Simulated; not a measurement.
**(BP)2(SiC)1 [001] superlattice, started as zinc blende: phonon inputs changed**

Which inputs matter for the phonons of (BP)2(SiC)1 [001] superlattice, started as zinc blende, and which break the run?

Method: DFT PBE, scalar-relativistic, plane waves, PAW.

The structure was built from a prototype and need not be the compound's stable phase.

**1. The starting structure**

It takes space group Imm2 (No. 44, orthorhombic). Conventional cell: a = 3.186 Å, b = 3.187 Å, c = 13.705 Å, α = 90.00°, β = 90.00°, γ = 90.00°. Nearest to B lie 2 C at 1.82 Å and 2 P at 1.97 Å. B has 4 P at 1.95 to 1.96 Å nearest. Nearest to C lie 2 B at 1.82 Å and 2 Si at 1.88 Å. P has 4 B at 1.96 to 1.97 Å nearest. P has 2 B at 1.95 Å and 2 Si at 2.22 Å nearest. Nearest to Si lie 2 C at 1.88 Å and 2 P at 2.22 Å. Farther neighbours are not listed.

**2. Modes at Γ**

The cell comes from relaxations at this level that are not shown. The zone centre is the only wavevector solved here; it holds the modes that light can see, as far as symmetry allows. The response to a homogeneous field gives the Born charges and the dielectric tensor, and its change with displacement the Raman tensors.

input.yaml reads:

```yaml
crystal:
  lattice:
    - [2.2533052662, 2.2533052662, 0.0]
    - [-2.2531409893, 2.2531409893, 0.0]
    - [2.2532231277, 8.21385e-05, 6.8526448295]
  atoms:
    - { symbol: B, position: [0.0088496913, -0.0088496913, -0.0176993826] }
    - { symbol: B, position: [0.3406061244, 0.6593938756, 0.3187877513] }
    - { symbol: C, position: [0.0724471901, 0.4275528099, 0.8551056198] }
    - { symbol: P, position: [0.4238022188, 0.0761977812, 0.1523955624] }
    - { symbol: P, position: [0.7584716014, 0.7415283986, 0.4830567972] }
    - { symbol: Si, position: [0.645823174, 0.354176826, 0.708353652] }
kpoints:
  mp_grid: { grid: [8, 8, 8] }
hamiltonian:
  xc: pbe
scf:
  occupations: { method: fixed }
output:
  eigenvalues: true
phonons:
  method: dfpt
  dielectric: true
  rigid_motions: translations
  raman: true
```

Launch:

```sh
$ dft run input.yaml --threads 4 --pin off --max-ram 14336MiB --backend cpu --events-out ev --progress --plain --runs-dir out
```

Numbers of over 12 decimals in the logs are rounded to 6 here.

The log of the run:

```text
Warning: crystal.symmetry: narrowed to the stabiliser of the run's FFT grids — unitary ops 4 → 1. A phonons.method: dfpt run fills in the rows of the dynamical matrix that it does not solve by its symmetry operations, which is exact only for operations that map its FFT grids onto themselves: filled in by any other, the frequencies could depend on the order in which like atoms are typed, or, by more than the grids' own error, on where the crystal sits among the grids' points. Excluded: 3 operations. The run can therefore solve more perturbations, solve them on more k-points, or both, and cost more. [rest of the remark cut]
Engine: dft, aarch64-unknown-linux-gnu
Pseudopotentials: kind: paw
Pseudopotential: B, paw, valence charge 3, recommended cutoff 420 eV (normal), B.paw
Pseudopotential: C, paw, valence charge 4, recommended cutoff 420 eV (normal), C.paw
Pseudopotential: P, paw, valence charge 5, recommended cutoff 420 eV (normal), P.paw
Pseudopotential: Si, paw, valence charge 4, recommended cutoff 420 eV (normal), Si.paw
Functional definition: PBE
  parameter kappa = 0.804
  parameter beta = 0.066725
  exchange = pbe_x(kappa = kappa, mu = beta*pi^2/3)
  correlation = pbe_c(beta = beta)
Crystal: 6 atoms, lattice volume = 69.582 Å³
Basis set: ecut = 420 eV, 1355 PW (Γ), exchange–correlation on 48×48×100 points (8 copies of the dense FFT grid, shifted against one another)
Bands: 18, of which v1, the nominal top of the filled ones, is band 12 counted from 1 (11 counted from 0)
Symmetry: 4 space group operations
k-points: 260 of 512 (irreducible under 1 space group operation, time reversal used)
Non-local potential: B, projectors of the file, l = 0: 2, l = 1: 2, l = 2: 1
Non-local potential: C, projectors of the file, l = 0: 2, l = 1: 2, l = 2: 1
Non-local potential: P, projectors of the file, l = 0: 2, l = 1: 2, l = 2: 2
Non-local potential: Si, projectors of the file, l = 0: 2, l = 1: 2, l = 2: 2
PAW form: soft (Blöchl's): semilocal exchange-correlation on the pseudo side does not see the compensation charge
PAW one-centre angular grid: B, 110 points (default); XC on 64 Gauss nodes
PAW one-centre angular grid: C, 110 points (default); XC on 64 Gauss nodes
PAW one-centre angular grid: P, 110 points (default); XC on 64 Gauss nodes
PAW one-centre angular grid: Si, 110 points (default); XC on 64 Gauss nodes
Initial density: superposition of atomic densities (neutral atoms: chi_scale 0, normalization atom), corrected by the library's trained network
Initial wavefunctions: pseudopotential atomic-orbital guess
Functional: x = pbe(κ = 0.804, μ = 0.219515), c = pbe(β = 0.066725)
SCF iter   1: F=—  HF=-2710.598963 eV  |F-HF|=—  |Δ(HF+E_count)|=         —  Δρ=3.33e-3  dr2=1.83e-2  ethr=1.77e-3  ⟨swp⟩=5.1  Hψ=24090  notcnv=0  defer=822
preconditioner: auto → none  [insulator: Δε(μ)=0.657 eV  Ē_g=10.661 eV  n_scr=12 (ndim 8)  ℏωp=21.8 eV  f_vac=0.000  ε∞_Penn≈5.2]
SCF iter   2: F=—  HF=-2710.599626 eV  |F-HF|=—  |Δ(HF+E_count)|=   6.63e-4  Δρ=2.47e-3  dr2=1.89e-2  ethr=7.64e-5  ⟨swp⟩=3.4  Hψ=9773  notcnv=0  defer=1040
SCF iter   3: F=—  HF=-2710.596178 eV  |F-HF|=—  |Δ(HF+E_count)|=   3.45e-3  Δρ=1.05e-3  dr2=1.57e-3  ethr=7.64e-5  ⟨swp⟩=2.6  Hψ=6480  notcnv=0  defer=1040
SCF iter   4: F=—  HF=-2710.596128 eV  |F-HF|=—  |Δ(HF+E_count)|=   5.01e-5  Δρ=4.04e-4  dr2=2.70e-4  ethr=6.55e-6  ⟨swp⟩=2.7  Hψ=6728  notcnv=0  defer=1040
SCF iter   5: F=—  HF=-2710.596107 eV  |F-HF|=—  |Δ(HF+E_count)|=   2.04e-5  Δρ=2.11e-4  dr2=3.04e-5  ethr=1.13e-6  ⟨swp⟩=2.1  Hψ=6035  notcnv=0  defer=1037
SCF iter   6: F=—  HF=-2710.596115 eV  |F-HF|=—  |Δ(HF+E_count)|=   7.52e-6  Δρ=8.36e-5  dr2=2.47e-6  ethr=1.27e-7  ⟨swp⟩=2.5  Hψ=6391  notcnv=0  defer=994
SCF iter   7: F=—  HF=-2710.596119 eV  |F-HF|=—  |Δ(HF+E_count)|=   3.76e-6  Δρ=2.09e-5  dr2=1.96e-7  ethr=1.03e-8  ⟨swp⟩=2.1  Hψ=7582  notcnv=0  defer=987
SCF iter   8: F=—  HF=-2710.596119 eV  |F-HF|=—  |Δ(HF+E_count)|=   1.98e-7  Δρ=6.95e-6  dr2=1.84e-8  ethr=8.18e-10  ⟨swp⟩=2.1  Hψ=6792  notcnv=0  defer=987
SCF iter   9: F=—  HF=-2710.596119 eV  |F-HF|=—  |Δ(HF+E_count)|=   2.22e-8  Δρ=1.42e-6  dr2=1.22e-9  ethr=7.67e-11  ⟨swp⟩=2.0  Hψ=7347  notcnv=0  defer=987
SCF iter  10: F=-2710.596119 eV  HF=-2710.596119 eV  |F-HF|=2.96e-11  |Δ(HF+E_count)|=  6.48e-10  Δρ=2.46e-7  dr2=1.77e-11  ethr=1.00e-12  ⟨swp⟩=13.3  Hψ=41468  notcnv=0
SCF 1 converged in 10 iterations: F = -2710.596119 eV  dr2 = 1.77e-11
  greatest PAW one-centre occupation: 0.778 electrons in one spin orbital (limit 2), on the P atom at site 4 (counted from 0), in its partial waves of l = 0
NSCF: frozen V_eff on 18 k-points
DFPT response loops at Γ: preconditioner auto → Resta (q_TF=auto, 2.285 Å⁻¹)  ε∞=9.8 (no band partly filled); β = 1.00, the filter's whole step (`scf.mixing.beta` (0.50) is not read by the response loops at its default; to damp them type it under 1.00, their step now; it binds the ground state too); Broyden in place of MSR1
── the response to a field inside a basis, on 16×16×8 k-points: an SCF that follows is theirs, and a resumed run solves both again ──
Bands: 13, of which v1, the nominal top of the filled ones, is band 12 counted from 1 (11 counted from 0)
k-points: 1024 of 2048 (irreducible under 1 space group operation, time reversal used)
Initial density: handed on by an earlier stage of this run
Initial wavefunctions: pseudopotential atomic-orbital guess (no wavefunctions were taken with the density)
Eigensolver: Dense (1024 Hₖ)
SCF iter   1: F=—  HF=-2710.597235 eV  |F-HF|=—  |Δ(HF+E_count)|=         —  Δρ=1.89e-4  dr2=1.21e-5  ethr=1.00e-1
preconditioner: auto → none  [insulator: Δε(μ)=0.751 eV  Ē_g=8.935 eV  n_scr=12 (ndim 8)  ℏωp=21.8 eV  f_vac=0.000  ε∞_Penn≈7.0]
SCF iter   2: F=—  HF=-2710.597238 eV  |F-HF|=—  |Δ(HF+E_count)|=   2.80e-6  Δρ=9.37e-5  dr2=5.17e-6  ethr=5.06e-8
SCF iter   3: F=—  HF=-2710.597240 eV  |F-HF|=—  |Δ(HF+E_count)|=   1.69e-6  Δρ=6.26e-5  dr2=7.30e-6  ethr=2.15e-8
SCF iter   4: F=—  HF=-2710.597238 eV  |F-HF|=—  |Δ(HF+E_count)|=   1.09e-6  Δρ=1.21e-5  dr2=8.62e-8  ethr=2.15e-8
SCF iter   5: F=—  HF=-2710.597238 eV  |F-HF|=—  |Δ(HF+E_count)|=   1.09e-8  Δρ=3.55e-6  dr2=9.57e-9  ethr=3.59e-10
SCF iter   6: F=—  HF=-2710.597238 eV  |F-HF|=—  |Δ(HF+E_count)|=  8.59e-11  Δρ=1.51e-6  dr2=2.46e-9  ethr=3.99e-11
SCF iter   7: F=—  HF=-2710.597238 eV  |F-HF|=—  |Δ(HF+E_count)|=  2.43e-10  Δρ=5.66e-7  dr2=1.07e-10  ethr=1.03e-11
SCF iter   8: F=-2710.597238 eV  HF=-2710.597238 eV  |F-HF|=1.00e-11  |Δ(HF+E_count)|=  4.46e-11  Δρ=2.04e-7  dr2=1.23e-11  ethr=1.00e-12
SCF 1 converged in 8 iterations: F = -2710.597238 eV  dr2 = 1.23e-11
  greatest PAW one-centre occupation: 0.779 electrons in one spin orbital (limit 2), on the P atom at site 4 (counted from 0), in its partial waves of l = 0
DFPT response loops at Γ: preconditioner auto → Resta (q_TF=auto, 2.285 Å⁻¹)  ε∞=8.9 (no band partly filled); β = 1.00, the filter's whole step (`scf.mixing.beta` (0.50) is not read by the response loops at its default; to damp them type it under 1.00, their step now; it binds the ground state too); Broyden in place of MSR1
DFPT response loops at Γ: mixed as the last ones told, above
WARN: field response: the Raman tensors and χ⁽²⁾ stand inside a basis, whose 16×16×8 points do not settle the susceptibility there: take them as unconverged, whatever they are read to err by, and compare with a denser kpoints.mp_grid
WARN: field response: inside a basis, on 16×16×8 points, no mesh in reach settles it: take ε∞, Z* and everything formed from them with what they may err, as stated (eps_inf_uncertainty, zstar_uncertainty_e), and compare with field_mesh: kpoints on a denser kpoints.mp_grid
WARN: field response: ε∞ stands inside a basis, on 16×16×8 points; the force constants stand on the 8×8×8 k-mesh, whose period is 10.12 times the interband length at k = (0.0000, 0.0000, -0.5000), direct gap 1.808 eV, under 14: take them and everything formed from them as unconverged, and compare with a denser kpoints.mp_grid
SCF converged after 10 iterations
Free energy (F): -2710.596119 eV
Harris-Foulkes:  -2710.596119 eV  (|F-HF|=2.96e-11)
Internal energy: -2710.596119 eV  (E = F + TS)
E sigma→0 (E₀):  -2710.596119 eV
Fermi energy:    9.585537 eV
--- Per-component energies (eV) ---
  E_band       = 66.590597
  E_kinetic    = 372.905339
  E_local      = -250.394125  (includes V_loc(G=0)·N_el)
  E_nonlocal   = 142.405362
  E_hartree    = 69.339224
  E_xc         = -293.322547
  E_vxc        = -307.900251  (∫ρ·V_xc dr)
  E_paw        = -1907.615680  (= ΣΔE_a)
  E_vpaw       = -29.104179  (= ΣTr[D̂ρ^β])
  E_aug_tail   = 0.000014  (compensation charges beyond the density's cutoff)
  E_ewald      = -843.913706
  E_smearing   = -0.000000  (= −TS)
  E_closure    = -0.000000  (closes the sum)
  Σ components = -2710.596119   (vs F -2710.596119, Δ=0.00e0)
--- Band table (eV; the first three rows and the last of 260) ---
  k-point 0: bands = [... 8 lower, 6.2162, 9.2115, 9.2751, 9.5855, 10.3190, 11.3089, 12.2172, 12.6892, ... 2 higher]
  k-point 1: bands = [... 8 lower, 6.3392, 9.0589, 9.1522, 9.4425, 10.3395, 11.3226, 11.8571, 12.9163, ... 2 higher]
  k-point 2: bands = [... 8 lower, 6.6047, 8.6592, 8.8609, 9.1068, 10.3702, 11.3513, 11.5050, 13.0257, ... 2 higher]
  k-point 259: bands = [... 8 lower, 4.2318, 4.4712, 5.2535, 5.4370, 10.2100, 10.6590, 12.3628, 12.6014, ... 2 higher]
--- Phonons (Γ-DFPT): 18 representative perturbations + reference, on 260 of 512 k-points (Σ response iterations 54) ---
  ASR residual: 1.066e-4 → 0.000e0 eV/Å²; symmetrization residual: 5.468e-7 eV/Å²
  The last average, over the group as it would stand without the narrowing to the FFT grids, took up to 1.339e-6 eV/Å² of the zone centre's force constants
  ASR residual per site (eV/Å²): 3.67e-5 8.03e-5 1.07e-4 1.28e-5 7.58e-5 5.39e-5
  Γ frequencies (cm⁻¹): 0.00 0.00 0.00 219.20 246.24 268.56 357.37 435.99 488.97 496.69 528.92 676.61 708.75 752.97 766.84 789.38 812.23 864.71
  ε∞ (high-frequency dielectric tensor):
        9.595635    -0.353462     0.000000
       -0.353462     9.595635    -0.000000
        0.000000    -0.000000     9.864941
  ε⁰ (static dielectric tensor: ions relaxed, cell fixed):
       11.073874    -1.217708     0.000000
       -1.217708    11.073874    -0.000000
        0.000000    -0.000000    10.799599
  ε⁰ − ε∞ (ionic part):
        1.478239    -0.864246     0.000000
       -0.864246     1.478239    -0.000000
        0.000000    -0.000000     0.934658
  softest optical mode at Γ: 219.20 cm⁻¹; the repairs (sum rule, projections) moved no ω² at Γ by more than (1.82 cm⁻¹)²
  Born effective charges Z* (e; rows j = field, columns β = displacement):
    site 0:
         0.63813   -0.35636    0.00000
        -0.35636    0.63813   -0.00000
         0.00000   -0.00000    0.63290
    site 1:
        -0.23326    0.14863   -0.00000
         0.14863   -0.23326    0.00000
        -0.00000    0.00000   -0.25226
    site 2:
        -2.27070    0.18659   -0.00000
         0.18659   -2.27070    0.00000
        -0.00000    0.00000   -2.22666
    site 3:
         0.20805   -0.37903    0.00000
        -0.37903    0.20805   -0.00000
         0.00000   -0.00000    0.09635
    site 4:
        -0.49316    0.40043   -0.00000
         0.40043   -0.49316    0.00000
        -0.00000    0.00000   -0.73272
    site 5:
         2.15094   -0.00026   -0.00000
        -0.00026    2.15094    0.00000
        -0.00000    0.00000    2.48240
  Z* charge neutrality: 5.436e-3 e pre-enforcement
  solved inside a basis spanned on kpoints, on 16×16×8 k-points, which do not settle them: ε∞ is read to err by 8.9e-2, Z* by 2.5e-2 e (field_mesh: kpoints solves on kpoints); Z* is corrected for what the basis lacks
  Raman tensors (in the event stream and the table raman_tensors.tsv): an entry may err by 1.1e1 Å², one of the second-order susceptibility by 4.1e1 pm/V (basis, points and sum rule); their sum over the sites missed zero by 1.710e-4 Å² ahead of its enforcement
  optical modes at Γ without the LO–TO term, one row a degenerate level:
      ω (cm⁻¹)  modes    IR ((D/Å)²/amu)  static Raman (Å⁴/amu)  depolarisation
        219.20      1             0.2758                18.6586           0.750
        246.24      1             0.1146               154.5219           0.750
        268.56      1             0.0293                19.2525           0.750
        357.37      1             0.9004                 0.0020           0.750
        435.99      1             0.2401                40.6737           0.116
        488.97      1             1.9818               345.9272           0.750
        496.69      1             0.0590               445.5782           0.104
        528.92      1            15.4502               297.3289           0.750
        676.61      1             7.8020                52.6746           0.361
        708.75      1             1.2437               111.8874           0.750
        752.97      1             0.0652               285.4385           0.750
        766.84      1             1.6232                37.5879           0.750
        789.38      1             0.0041               602.9617           0.750
        812.23      1             7.8778              1489.0319           0.040
        864.71      1             9.3446              1336.5741           0.750
  optical modes at Γ + LO–TO along q̂ = [1.0000, 0.0000, 0.0000]:
      ω (cm⁻¹)  modes    IR ((D/Å)²/amu)  static Raman (Å⁴/amu)  depolarisation
        220.04      1             0.2143                19.9930           0.750
        246.56      1             0.1089               156.8013           0.750
        268.64      1             0.0290                20.5830           0.750
        359.02      1             0.6448                 0.1920           0.750
        435.99      1             0.2401                40.6737           0.116
        490.91      1             0.7646               288.3185           0.750
        496.69      1             0.0590               445.5782           0.104
        551.88      1            16.9367               565.1276           0.750
        676.61      1             7.8020                52.6746           0.361
        710.20      1             1.0369               137.0107           0.750
        753.04      1             0.0796               273.1511           0.750
        768.57      1             1.4028                69.7175           0.750
        789.38      1             0.0041               602.9617           0.750
        812.23      1             7.8778              1489.0319           0.040
        874.07      1             9.8113              1257.5755           0.750
  optical modes at Γ + LO–TO along q̂ = [0.0000, 1.0000, 0.0000]:
      ω (cm⁻¹)  modes    IR ((D/Å)²/amu)  static Raman (Å⁴/amu)  depolarisation
        220.04      1             0.2143                19.9930           0.750
        246.56      1             0.1089               156.8013           0.750
        268.64      1             0.0290                20.5830           0.750
        359.02      1             0.6448                 0.1920           0.750
        435.99      1             0.2401                40.6737           0.116
        490.91      1             0.7646               288.3185           0.750
        496.69      1             0.0590               445.5782           0.104
        551.88      1            16.9367               565.1276           0.750
        676.61      1             7.8020                52.6746           0.361
        710.20      1             1.0369               137.0107           0.750
        753.04      1             0.0796               273.1511           0.750
        768.57      1             1.4028                69.7175           0.750
        789.38      1             0.0041               602.9617           0.750
        812.23      1             7.8778              1489.0319           0.040
        874.07      1             9.8113              1257.5755           0.750
  optical modes at Γ + LO–TO along q̂ = [0.0000, 0.0000, 1.0000]:
      ω (cm⁻¹)  modes    IR ((D/Å)²/amu)  static Raman (Å⁴/amu)  depolarisation
        219.20      1             0.2758                18.6586           0.750
        246.24      1             0.1146               154.5219           0.750
        268.56      1             0.0293                19.2525           0.750
        357.37      1             0.9004                 0.0020           0.750
        436.73      1             0.1827                54.1506           0.097
        488.97      1             1.9818               345.9272           0.750
        496.85      1             0.0438               469.3679           0.100
        528.92      1            15.4502               297.3289           0.750
        692.25      1             5.9985               233.5376           0.068
        708.75      1             1.2437               111.8874           0.750
        752.97      1             0.0652               285.4385           0.750
        766.84      1             1.6232                37.5879           0.750
        789.39      1             0.0018               599.3739           0.750
        828.95      1             9.7563              1077.5953           0.092
        864.71      1             9.3446              1336.5741           0.750
```

Run time: 22 min. Hardware: 4 threads of Arm Neoverse V2, shared host; peak memory 8 GiB.

In the SCF lines HF is the Harris–Foulkes energy and dr2 the Hartree energy of the density residual, in eV; the loop may stop once dr2 is under the threshold and the program's other checks hold. Hψ counts applications of the Hamiltonian.

This step gave:

```yaml
gap_on_the_k_mesh: 0.6245 eV
volume_per_atom: 11.60 Å³
sum_rule_residual_before_enforcement: 1.07e-4 eV/Å²
miss_of_the_charge_sum_rule: 0.005436 e
estimated_error_of_the_dielectric_tensor: 0.08945
estimated_error_of_the_born_charges: 0.02524 e
point_group: mm2
highest_optical_mode_at_the_zone_centre_no_lo_to_term: 864.7 cm⁻¹
lowest_optical_zone_centre_mode: 219.2 cm⁻¹
mean_high_frequency_dielectric_constant: 9.685
largest_born_charge_third_of_the_trace: 2.261 e
mean_static_dielectric_constant: 10.98
top_of_the_zone_centre_spectrum_with_the_field: 874.1 cm⁻¹
```

Without the LO-TO term. Patterns of degenerate modes are one choice out of their space. Modes at Γ, with each element's share of the kinetic energy:

```tsv
mode	frequency (cm⁻¹)	symmetry	B %	C %	P %	Si %
1	0.0	acoustic	17	10	50	23
2	0.0	acoustic	17	10	50	23
3	0.0	acoustic	17	10	50	23
4	219.2	B1	14	1	61	24
5	246.2	B2	11	14	31	45
6	268.6	B2	16	1	75	8
7	357.4	B1	35	41	22	2
8	436.0	A1	6	0	72	22
9	489.0	B1	51	18	16	15
10	496.7	A1	17	24	39	20
11	528.9	B1	8	30	25	36
12	676.6	A1	18	29	18	34
13	708.8	B2	63	10	18	8
14	753.0	B1	74	0	26	1
15	766.8	B2	66	11	20	3
16	789.4	A1	81	0	19	0
17	812.2	A1	60	37	2	1
18	864.7	B2	27	54	5	14
```

Displacements in mode 4 (219.2 cm⁻¹), the largest set to 1:
```
B1  -0.62  0.62  0.00
B2  -0.86  0.86  0.00
C3  -0.32  0.32  0.00
P4  -1.00  1.00  0.00
P5   0.85 -0.85  0.00
Si6  0.87 -0.87  0.00
```

Displacements in mode 17 (812.2 cm⁻¹), the largest set to 1:
```
B1   0.00  0.00  1.00
B2   0.00  0.00 -0.21
C3   0.00  0.00 -0.75
P4   0.00  0.00 -0.10
P5   0.00  0.00  0.04
Si6  0.00  0.00  0.08
```

Before it was imposed, the acoustic sum rule was missed by 1.1e-4 eV/Å² and the charge sum rule by 0.0054 e. Small misses are needed for a sound result but don't prove that mesh and cutoff are converged. The lowest optical mode is real, 219 cm⁻¹.

The log warns of the k mesh: “the force constants stand on the 8×8×8 k-mesh, whose period is 10.12 times the interband length at k = (0.0000, 0.0000, -0.5000), direct gap 1.808 eV, under 14: take them and everything formed from them as unconverged”.

(Continued in part 2 of 2.)

[Logs are printed without paths, hosts, clocks, repeated set-up lines and the standing remarks that a program may print on its own settings, such as how far it seeks lower states.]

[Hosts, paths, dates, database ids (printed as entryN), source tags and the programs' standing remarks are cut or masked in the printed files.]
